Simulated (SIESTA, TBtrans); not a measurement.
# Transport through 13 atomic layers of AlAs(001), As-terminated, between Fe(100) leads (relaxed at zero bias, lead layers held), part 2 of 3

Which level of theory is enough for the transmission of 13 atomic layers of AlAs(001), As-terminated, between Fe(100) leads (relaxed at zero bias, lead layers held)? The current runs along the third cell vector; the first and last atoms are layers of the leads.

SIESTA 5.4.2 and TBtrans 5.4.2; PBE, numerical atomic orbitals (DZP), PseudoDojo norm-conserving files converted to PSML; other levels are named step by step (the session's first sound run).

So far. Step 3 (The electrode): SIESTA lists orbital radii in bohr. The longest on the lead's atoms, 6.58 bohr, is 3.48 Å, so two such orbitals overlap up to 6.96 Å; the nearest atoms of layers two apart are 10.11 Å apart. The projectors of the pseudopotentials let the Hamiltonian reach a little farther than the overlap. Step 4 (Self-consistent junction, 0 V, case PBE, DZP, periodic): This run is periodic; the leads' self-energies come in only at the next step.

### Step 5. T(E) at 0 V, case PBE, DZP, periodic

This step: PBE, numerical atomic orbitals (DZP), PseudoDojo norm-conserving files converted to PSML; Hamiltonian of the periodic cell between leads' self-energies (TBtrans 5.4.2).

T(E) comes from the Green function of the saved Hamiltonian with both leads attached, energy by energy.

TBT.fdf reads:

```
TS.Voltage 0 eV
TBT.HS DEV.TSHS
%block TBT.k
  8 0 0 0.0
  0 8 0 0.0
  0 0 1 0.0
%endblock TBT.k
%block TBT.Contour.line
  from -1.02 eV to 1.02 eV
  delta 0.04 eV
  method mid-rule
%endblock TBT.Contour.line
TBT.T.Bulk true
TBT.DOS.Gf true
TBT.T.Eig 3
TBT.Elecs.Eta 0.0001 eV
%include DEV.fdf
```

The run is started by

```console
OMP_NUM_THREADS=1 mpirun -n 4 tbtrans TBT.fdf > periodic.tbt0.out
```

Wall time 15 min (4 MPI ranks of Arm Neoverse V2, shared host); peak memory 0.35 GiB.

Numbers from this step:

```
transmission of spin up   : 0.002532
transmission of spin down : 4.27e-4
open channels, spin up    : 4.151
open channels, spin down  : 1.904
conductance               : 0.001768 G₀
conductance per area      : 8.55e11 S/m²
```

Each spin. Table of transmission by energy, zero at the Fermi level:

| energy (eV) | up | down |
| --- | --- | --- |
| -1.000 | 0.00340 | 2.3e-4 |
| -0.920 | 0.00593 | 2.3e-4 |
| -0.880 | 0.00362 | 2.4e-4 |
| -0.800 | 0.00315 | 2.5e-4 |
| -0.720 | 0.00266 | 3.8e-4 |
| -0.640 | 0.00215 | 7.8e-4 |
| -0.600 | 0.00216 | 8.4e-4 |
| -0.520 | 0.00210 | 6.3e-4 |
| -0.440 | 0.00190 | 4.9e-4 |
| -0.360 | 0.00164 | 0.00697 |
| -0.320 | 0.00155 | 0.0114 |
| -0.240 | 0.00151 | 6.2e-4 |
| -0.160 | 0.00169 | 4.2e-4 |
| -0.120 | 0.00187 | 7.2e-4 |
| -0.040 | 0.00180 | 0.00144 |
| 0.000 | 0.00253 | 4.3e-4 |
| 0.040 | 0.00174 | 0.00375 |
| 0.120 | 0.00188 | 4.3e-4 |
| 0.160 | 0.00179 | 0.00245 |
| 0.240 | 0.00282 | 5.0e-4 |
| 0.320 | 0.00305 | 6.0e-4 |
| 0.360 | 0.00283 | 8.0e-4 |
| 0.440 | 0.00302 | 5.3e-4 |
| 0.520 | 0.00368 | 0.00465 |
| 0.600 | 0.00502 | 0.0167 |
| 0.640 | 0.00432 | 0.00435 |
| 0.720 | 0.00797 | 0.00132 |
| 0.800 | 0.0164 | 0.00199 |
| 0.880 | 0.0572 | 0.0574 |
| 0.920 | 0.121 | 0.0257 |
| 1.000 | 0.140 | 0.0258 |

At the mean Fermi level; k in fractions of b1, b2. Transmission by k, spin up:

| k1 | k2 | weight | t |
| --- | --- | --- | --- |
| -0.375 | 0 | 0.03125 | 0.00508 |
| -0.25 | 0 | 0.03125 | 0.00673 |
| -0.125 | 0 | 0.03125 | 6.73e-4 |
| 0 | 0 | 0.01562 | 0.03874 |
| 0.5 | 0 | 0.01562 | 0.004835 |
| -0.375 | 0.125 | 0.03125 | 2.09e-4 |
| -0.25 | 0.125 | 0.03125 | 3.83e-4 |
| -0.125 | 0.125 | 0.03125 | 0.001787 |
| 0 | 0.125 | 0.03125 | 6.78e-4 |
| 0.125 | 0.125 | 0.03125 | 0.001787 |
| 0.25 | 0.125 | 0.03125 | 3.83e-4 |
| 0.375 | 0.125 | 0.03125 | 2.09e-4 |
| 0.5 | 0.125 | 0.03125 | 1.17e-4 |
| -0.375 | 0.25 | 0.03125 | 2.57e-5 |
| -0.25 | 0.25 | 0.03125 | 7.54e-6 |
| -0.125 | 0.25 | 0.03125 | 3.83e-4 |
| 0 | 0.25 | 0.03125 | 0.006648 |
| 0.125 | 0.25 | 0.03125 | 3.83e-4 |
| 0.25 | 0.25 | 0.03125 | 7.54e-6 |
| 0.375 | 0.25 | 0.03125 | 2.57e-5 |
| 0.5 | 0.25 | 0.03125 | 2.45e-5 |
| -0.375 | 0.375 | 0.03125 | 1.40e-4 |
| -0.25 | 0.375 | 0.03125 | 2.60e-5 |
| -0.125 | 0.375 | 0.03125 | 2.11e-4 |
| 0 | 0.375 | 0.03125 | 0.00514 |
| 0.125 | 0.375 | 0.03125 | 2.11e-4 |
| 0.25 | 0.375 | 0.03125 | 2.60e-5 |
| 0.375 | 0.375 | 0.03125 | 1.40e-4 |
| 0.5 | 0.375 | 0.03125 | 7.66e-5 |
| -0.375 | 0.5 | 0.03125 | 7.78e-5 |
| -0.25 | 0.5 | 0.03125 | 2.47e-5 |
| -0.125 | 0.5 | 0.03125 | 1.14e-4 |
| 0 | 0.5 | 0.01562 | 0.004925 |
| 0.5 | 0.5 | 0.01562 | 0.05011 |

Mulliken DOS an atom, spin up over height of the atomic layer and energy from the Fermi level.

Ten even steps from '0' (0.00 states/eV) to '9' (2.57 states/eV), each cell a mean:
```
000000000000000000
000000000000000000
000000000000000000
000000000000000000
000000000000000000
000000000000000000
000000000000000000
001000000000001000
000000000000000001
100000000000000011
100000000000000012
100000000000000012
210000000000000123
210000000000000123
310000000000000123
310000000000000133
310000000000000133
310000000000000133
320000000000000233
420000000000000243
520000000000000256
941000000000000278
```
Columns: height of the atomic layer (Å) from 9.19 to 34.1 (not evenly spaced); rows upwards: energy from the Fermi level (eV) from -1 to 1.

At the mean Fermi level; k in fractions of b1, b2. Transmission by k, spin down:

| k1 | k2 | weight | t |
| --- | --- | --- | --- |
| -0.375 | 0 | 0.03125 | 4.67e-4 |
| -0.25 | 0 | 0.03125 | 3.88e-5 |
| -0.125 | 0 | 0.03125 | 1.28e-4 |
| 0 | 0 | 0.01562 | 1.92e-5 |
| 0.5 | 0 | 0.01562 | 0.001874 |
| -0.375 | 0.125 | 0.03125 | 6.63e-5 |
| -0.25 | 0.125 | 0.03125 | 2.64e-7 |
| -0.125 | 0.125 | 0.03125 | 1.94e-6 |
| 0 | 0.125 | 0.03125 | 1.27e-4 |
| 0.125 | 0.125 | 0.03125 | 1.94e-6 |
| 0.25 | 0.125 | 0.03125 | 2.64e-7 |
| 0.375 | 0.125 | 0.03125 | 6.63e-5 |
| 0.5 | 0.125 | 0.03125 | 1.21e-4 |
| -0.375 | 0.25 | 0.03125 | 2.28e-6 |
| -0.25 | 0.25 | 0.03125 | 3.03e-7 |
| -0.125 | 0.25 | 0.03125 | 2.68e-7 |
| 0 | 0.25 | 0.03125 | 3.34e-5 |
| 0.125 | 0.25 | 0.03125 | 2.68e-7 |
| 0.25 | 0.25 | 0.03125 | 3.03e-7 |
| 0.375 | 0.25 | 0.03125 | 2.28e-6 |
| 0.5 | 0.25 | 0.03125 | 8.12e-6 |
| -0.375 | 0.375 | 0.03125 | 0.002081 |
| -0.25 | 0.375 | 0.03125 | 2.50e-6 |
| -0.125 | 0.375 | 0.03125 | 6.41e-5 |
| 0 | 0.375 | 0.03125 | 3.96e-4 |
| 0.125 | 0.375 | 0.03125 | 6.41e-5 |
| 0.25 | 0.375 | 0.03125 | 2.50e-6 |
| 0.375 | 0.375 | 0.03125 | 0.002081 |
| 0.5 | 0.375 | 0.03125 | 0.001793 |
| -0.375 | 0.5 | 0.03125 | 0.001849 |
| -0.25 | 0.5 | 0.03125 | 9.60e-6 |
| -0.125 | 0.5 | 0.03125 | 8.04e-5 |
| 0 | 0.5 | 0.01562 | 0.001763 |
| 0.5 | 0.5 | 0.01562 | 0.004705 |

Mulliken DOS an atom, spin down over height of the atomic layer and energy from the Fermi level.

log10 of the mean of each cell in states/eV. Values, 12 rows by 16 columns:
```
-0.3 -0.3 -1.3 -1.3 -1.4 -1.5 -1.3 -1.3 -1.3 -1.5 -1.4 -1.3 -1.3 -0.4 -0.3 -0.3
-0.6 -0.4 -1.3 -1.6 -1.8 -1.8 -1.7 -1.8 -1.7 -1.9 -1.8 -1.6 -1.4 -0.4 -0.5 -0.4
-0.6 -0.2 -0.9 -1.1 -1.6 -1.8 -1.8 -1.8 -1.7 -1.8 -1.6 -1.2 -0.9 -0.3 -0.5 -0.5
-0.7 -0.3 -1.1 -1.4 -1.9 -2.2 -2.4 -2.5 -2.4 -2.3 -1.9 -1.5 -1.2 -0.4 -0.6 -0.7
 0.1  0.5 -0.4 -0.6 -1.1 -1.6 -2.0 -2.4 -2.3 -2.0 -1.6 -1.2 -0.8 -0.1 -0.3 -0.7
-0.3  0.1 -0.8 -1.1 -1.6 -2.0 -2.2 -2.5 -2.3 -2.1 -1.8 -1.2 -0.9  0.0 -0.3 -0.5
 0.1  0.2 -0.6 -0.8 -1.2 -1.6 -1.8 -2.1 -2.1 -2.0 -1.7 -1.3 -1.0 -0.1 -0.2 -0.5
-0.3 -0.3 -0.9 -1.2 -1.6 -2.0 -2.3 -2.4 -2.3 -2.0 -1.7 -1.3 -0.9 -0.4 -0.3 -0.3
-0.2 -0.3 -1.0 -1.3 -1.7 -2.0 -2.4 -2.6 -2.4 -2.1 -1.7 -1.3 -1.0 -0.3 -0.2 -0.2
-0.1 -0.1 -1.0 -1.3 -1.8 -2.2 -2.5 -2.7 -2.5 -2.3 -1.8 -1.4 -1.0 -0.2 -0.1  0.0
-0.1 -0.2 -1.1 -1.5 -2.0 -2.4 -2.7 -2.8 -2.7 -2.4 -2.0 -1.6 -1.2 -0.2  0.0  0.0
 0.0 -0.2 -1.2 -1.6 -2.0 -2.4 -2.6 -2.7 -2.7 -2.4 -2.1 -1.6 -1.2 -0.2  0.0  0.1
```
Columns: height of the atomic layer (Å) from 9.19 to 34.1 (not evenly spaced); rows upwards: energy from the Fermi level (eV) from -1 to 1.

Each spin. Table of open channels of the lead by energy, zero at the Fermi level:

| energy (eV) | up | down |
| --- | --- | --- |
| -1.000 | 5.86 | 4.54 |
| -0.920 | 5.67 | 4.90 |
| -0.880 | 5.58 | 5.72 |
| -0.800 | 5.20 | 5.10 |
| -0.720 | 4.96 | 5.23 |
| -0.640 | 5.02 | 5.47 |
| -0.600 | 4.90 | 5.10 |
| -0.520 | 4.71 | 3.98 |
| -0.440 | 4.46 | 3.67 |
| -0.360 | 4.28 | 3.36 |
| -0.320 | 4.28 | 3.04 |
| -0.240 | 4.59 | 2.40 |
| -0.160 | 4.21 | 2.09 |
| -0.120 | 4.34 | 2.03 |
| -0.040 | 3.96 | 1.90 |
| 0.000 | 4.15 | 1.90 |
| 0.040 | 4.03 | 1.84 |
| 0.120 | 3.17 | 1.78 |
| 0.160 | 2.86 | 1.47 |
| 0.240 | 2.23 | 1.34 |
| 0.320 | 2.24 | 1.47 |
| 0.360 | 2.02 | 1.47 |
| 0.440 | 1.95 | 1.66 |
| 0.520 | 2.17 | 1.81 |
| 0.600 | 2.17 | 2.31 |
| 0.640 | 2.17 | 2.31 |
| 0.720 | 2.17 | 2.31 |
| 0.800 | 2.17 | 2.56 |
| 0.880 | 2.17 | 2.81 |
| 0.920 | 2.17 | 3.18 |
| 1.000 | 2.17 | 3.99 |

Each spin; device region. Density of states against energy, zero at the Fermi level; read off at these points; values in states/eV:

| energy (eV) | up | down |
| --- | --- | --- |
| -1.000 | 20.7 | 9.23 |
| -0.920 | 15.0 | 9.79 |
| -0.880 | 12.0 | 10.7 |
| -0.800 | 9.53 | 9.30 |
| -0.720 | 8.80 | 9.38 |
| -0.640 | 8.38 | 9.88 |
| -0.600 | 7.99 | 10.1 |
| -0.520 | 7.76 | 7.74 |
| -0.440 | 7.20 | 6.39 |
| -0.360 | 7.10 | 7.26 |
| -0.320 | 7.56 | 7.79 |
| -0.240 | 6.33 | 4.78 |
| -0.160 | 5.66 | 5.89 |
| -0.120 | 5.60 | 8.09 |
| -0.040 | 4.65 | 7.89 |
| 0.000 | 4.54 | 7.79 |
| 0.040 | 3.85 | 10.8 |
| 0.120 | 3.63 | 6.08 |
| 0.160 | 2.63 | 9.19 |
| 0.240 | 3.36 | 4.63 |
| 0.320 | 4.02 | 40.7 |
| 0.360 | 2.33 | 3.61 |
| 0.440 | 1.88 | 3.24 |
| 0.520 | 1.85 | 4.52 |
| 0.600 | 1.74 | 4.33 |
| 0.640 | 2.29 | 6.68 |
| 0.720 | 1.75 | 4.04 |
| 0.800 | 1.84 | 3.99 |
| 0.880 | 2.30 | 5.19 |
| 0.920 | 2.52 | 5.04 |
| 1.000 | 2.43 | 7.22 |

The eigenchannel transmission by energy, zero at the Fermi level:

| energy (eV) | channel 1 up | channel 2 up | channel 3 up | channel 1 down | channel 2 down | channel 3 down |
| --- | --- | --- | --- | --- | --- | --- |
| -1.000 | 0.00283 | 5.0e-4 | 7.1e-5 | 1.9e-4 | 4.4e-5 | 2.1e-7 |
| -0.920 | 0.00536 | 5.0e-4 | 6.9e-5 | 2.0e-4 | 2.8e-5 | 2.1e-7 |
| -0.800 | 0.00268 | 4.1e-4 | 6.1e-5 | 2.3e-4 | 2.0e-5 | 3.1e-7 |
| -0.720 | 0.00227 | 3.4e-4 | 5.0e-5 | 3.6e-4 | 2.1e-5 | 6.3e-7 |
| -0.600 | 0.00186 | 2.7e-4 | 3.7e-5 | 8.3e-4 | 1.4e-5 | 1.1e-6 |
| -0.520 | 0.00182 | 2.5e-4 | 3.1e-5 | 6.1e-4 | 1.1e-5 | 1.2e-6 |
| -0.400 | 0.00153 | 2.1e-4 | 2.4e-5 | 0.00150 | 1.2e-5 | 1.6e-6 |
| -0.320 | 0.00134 | 1.9e-4 | 1.9e-5 | 0.0114 | 1.1e-5 | 1.7e-6 |
| -0.200 | 0.00137 | 1.8e-4 | 1.5e-5 | 5.7e-4 | 2.6e-5 | 1.8e-6 |
| -0.120 | 0.00171 | 1.5e-4 | 1.4e-5 | 6.6e-4 | 5.9e-5 | 1.1e-6 |
| 0.000 | 0.00233 | 1.9e-4 | 7.3e-6 | 3.6e-4 | 6.9e-5 | 8.4e-7 |
| 0.120 | 0.00164 | 2.4e-4 | 5.1e-6 | 4.3e-4 | 5.4e-6 | 2.1e-6 |
| 0.200 | 0.00158 | 2.7e-4 | 2.2e-6 | 0.0246 | 8.5e-6 | 3.2e-7 |
| 0.320 | 0.00269 | 3.6e-4 | 2.1e-6 | 5.7e-4 | 3.2e-5 | 2.1e-7 |
| 0.400 | 0.00246 | 4.2e-4 | 2.6e-7 | 9.4e-4 | 6.5e-5 | 1.6e-7 |
| 0.480 | 0.00273 | 5.3e-4 | 3.8e-7 | 2.1e-4 | 1.1e-4 | 2.3e-7 |
| 0.600 | 0.00430 | 7.2e-4 | 1.2e-6 | 0.0167 | 6.6e-6 | 6.9e-7 |
| 0.720 | 0.00695 | 0.00102 | 2.8e-6 | 0.00131 | 8.3e-6 | 1.8e-6 |
| 0.800 | 0.0152 | 0.00124 | 3.5e-6 | 0.00195 | 3.9e-5 | 3.2e-6 |
| 0.880 | 0.0465 | 0.0107 | 4.3e-6 | 0.0572 | 2.7e-4 | 5.4e-6 |
| 1.000 | 0.0933 | 0.0464 | 5.7e-6 | 0.0245 | 0.00124 | 3.4e-5 |

The conductance is 0.00177 G0. That is a thermal mean; T at the Fermi level itself gives 0.00148 G0, and T(E) is not smooth near it. The largest eigenchannels at the Fermi level pass 0.0023, 3.6e-4, 1.9e-4 and 6.9e-5 (means over the transverse mesh). By hand: With G0 = 2e²/h = 77.48 µS, G = 0.00177 × 77.48 µS = 0.137 µS, a resistance of 7.30 MΩ a cell. Per area that is a resistance of 1.17 Ω µm². The largest transmission for spin up lies at k = (0.50, 0.50), 0.050. The largest transmission for spin down lies at k = (0.50, 0.50), 0.0047.

### Step 6. The junction at zero bias, case basis SZP

This step: PBE, numerical atomic orbitals (SZP), PseudoDojo norm-conserving files converted to PSML; periodic run of the junction (SIESTA 5.4.2).

Changed here: basis SZP. A smaller basis is cheaper as a rule and a larger one more complete; the conductance shows what that is worth. The electrode was run again at this level first.

DEV.fdf reads:

```
SystemLabel DEV
NumberOfAtoms 47
NumberOfSpecies 3
%block ChemicalSpeciesLabel
  1 26 Fe
  2 33 As
  3 13 Al
%endblock ChemicalSpeciesLabel
LatticeConstant 1.0 Ang
%block LatticeVectors
  4.002224 0.000000 0.000000
  0.000000 4.002224 0.000000
  0.000000 0.000000 43.307556
%endblock LatticeVectors
AtomicCoordinatesFormat Ang
%block AtomicCoordinatesAndAtomicSpecies
  0.000000 0.000000 0.707500 1
  2.001112 2.001112 0.707500 1
  2.001112 0.000000 2.122500 1
  0.000000 2.001112 2.122500 1
  0.000000 0.000000 3.537500 1
  2.001112 2.001112 3.537500 1
  2.001112 0.000000 4.952500 1
  0.000000 2.001112 4.952500 1
  0.000000 0.000000 6.367500 1
  2.001112 2.001112 6.367500 1
  2.001112 0.000000 7.782500 1
  0.000000 2.001112 7.782500 1
  0.000000 0.000000 9.189630 1
  2.001112 2.001112 9.188332 1
  2.001112 0.000000 10.612933 1
  -0.000000 2.001112 10.654342 1
  0.000000 0.000000 12.210624 2
  2.001112 0.000000 13.720117 3
  2.001112 2.001112 15.143091 2
  0.000000 2.001112 16.599999 3
  0.000000 0.000000 18.049674 2
  2.001112 0.000000 19.498663 3
  2.001112 2.001112 20.945756 2
  0.000000 2.001112 22.393786 3
  0.000000 0.000000 23.843240 2
  2.001112 0.000000 25.292778 3
  2.001112 2.001112 26.750539 2
  0.000000 2.001112 28.172709 3
  0.000000 -0.000000 29.681641 2
  2.001112 0.000000 31.240078 1
  0.000000 2.001112 31.282334 1
  0.000000 0.000000 32.702354 1
  2.001112 2.001112 32.702972 1
  2.001112 0.000000 34.113250 1
  0.000000 2.001112 34.115860 1
  0.000000 0.000000 35.525056 1
  2.001112 2.001112 35.525056 1
  2.001112 0.000000 36.940056 1
  0.000000 2.001112 36.940056 1
  0.000000 0.000000 38.355056 1
  2.001112 2.001112 38.355056 1
  2.001112 0.000000 39.770056 1
  0.000000 2.001112 39.770056 1
  0.000000 0.000000 41.185056 1
  2.001112 2.001112 41.185056 1
  2.001112 0.000000 42.600056 1
  0.000000 2.001112 42.600056 1
%endblock AtomicCoordinatesAndAtomicSpecies
%block DM.InitSpin
  1 2.50
  2 2.50
  3 2.50
  4 2.50
  5 2.50
  6 2.50
  7 2.50
  8 2.50
  9 2.50
  10 2.50
  11 2.50
  12 2.50
  13 2.50
  14 2.50
  15 2.50
  16 2.50
  30 2.50
  31 2.50
  32 2.50
  33 2.50
  34 2.50
  35 2.50
  36 2.50
  37 2.50
  38 2.50
  39 2.50
  40 2.50
  41 2.50
  42 2.50
  43 2.50
  44 2.50
  45 2.50
  46 2.50
  47 2.50
%endblock DM.InitSpin
XC.Functional GGA
XC.Authors PBE
PAO.BasisSize SZP
PAO.EnergyShift 0.01 Ry
PAO.SplitNorm 0.15
Mesh.Cutoff 300 Ry
ElectronicTemperature 300 K
Spin polarized
MaxSCFIterations 200
SCF.MustConverge true
SCF.DM.Tolerance 0.0001
SCF.H.Tolerance 0.001 eV
SCF.Mixer.Method Pulay
SCF.Mixer.Weight 0.05
SCF.Mixer.History 10
WriteMullikenPop 1
%block kgrid.MonkhorstPack
  6 0 0 0.0
  0 6 0 0.0
  0 0 2 0.0
%endblock kgrid.MonkhorstPack
%block TS.Elecs
  Left
  Right
%endblock TS.Elecs
%block TS.Elec.Left
  HS ELEC.TSHS
  DM-init bulk
  chemical-potential Left
  semi-inf-direction -A3
  electrode-position 1
  bulk true
  Eta 0.0001 eV
  Out-of-core true
  tbt.Out-of-core false
%endblock TS.Elec.Left
%block TS.Elec.Right
  HS ELEC.TSHS
  DM-init bulk
  chemical-potential Right
  semi-inf-direction +A3
  electrode-position end -1
  bulk true
  Eta 0.0001 eV
  Out-of-core true
  tbt.Out-of-core false
%endblock TS.Elec.Right
%block TS.ChemPots
  Left
  Right
%endblock TS.ChemPots
%block TS.ChemPot.Left
  mu V/2
  contour.eq
    begin
      C-Left
      T-Left
    end
%endblock TS.ChemPot.Left
%block TS.Contour.C-Left
  part circle
  from -110.0 eV + V/2 to -10 kT + V/2
  points 40
  method g-legendre
%endblock TS.Contour.C-Left
%block TS.Contour.T-Left
  part tail
  from prev to inf
  points 10
  method g-fermi
%endblock TS.Contour.T-Left
%block TS.ChemPot.Right
  mu -V/2
  contour.eq
    begin
      C-Right
      T-Right
    end
%endblock TS.ChemPot.Right
%block TS.Contour.C-Right
  part circle
  from -110.0 eV - V/2 to -10 kT - V/2
  points 40
  method g-legendre
%endblock TS.Contour.C-Right
%block TS.Contour.T-Right
  part tail
  from prev to inf
  points 10
  method g-fermi
%endblock TS.Contour.T-Right
TS.Elecs.Neglect.Principal true
TS.Contours.Eq.Pole 2.5 eV
%block TS.Contours.nEq
  neq
%endblock TS.Contours.nEq
%block TS.Contour.nEq.neq
  part line
  from -|V|/2 - 5 kT to |V|/2 + 5 kT
  delta 0.02 eV
  method mid-rule
%endblock TS.Contour.nEq.neq
Diag.ParallelOverK true
SaveElectrostaticPotential true
DM.UseSaveDM true
SolutionMethod diagon
TS.HS.Save true
```

The run is started by

```console
OMP_NUM_THREADS=1 mpirun -n 4 siesta DEV.fdf > szp.scf0.out
```

It took 22 min on 4 MPI ranks; peak memory 1.7 GiB.

This step gave:

```
free energy  : -136482.5318 eV
Fermi energy : -3.895 eV
orbitals     : 594
```

(Part 2 of 3 ends here.)

[Logs are printed without paths, hosts, clocks, repeated set-up lines and the standing remarks that a program may print on its own settings, such as how far it seeks lower states.]

[Hosts, paths, dates, database ids (printed as entryN), source tags and the programs' standing remarks are cut or masked in the printed files.]
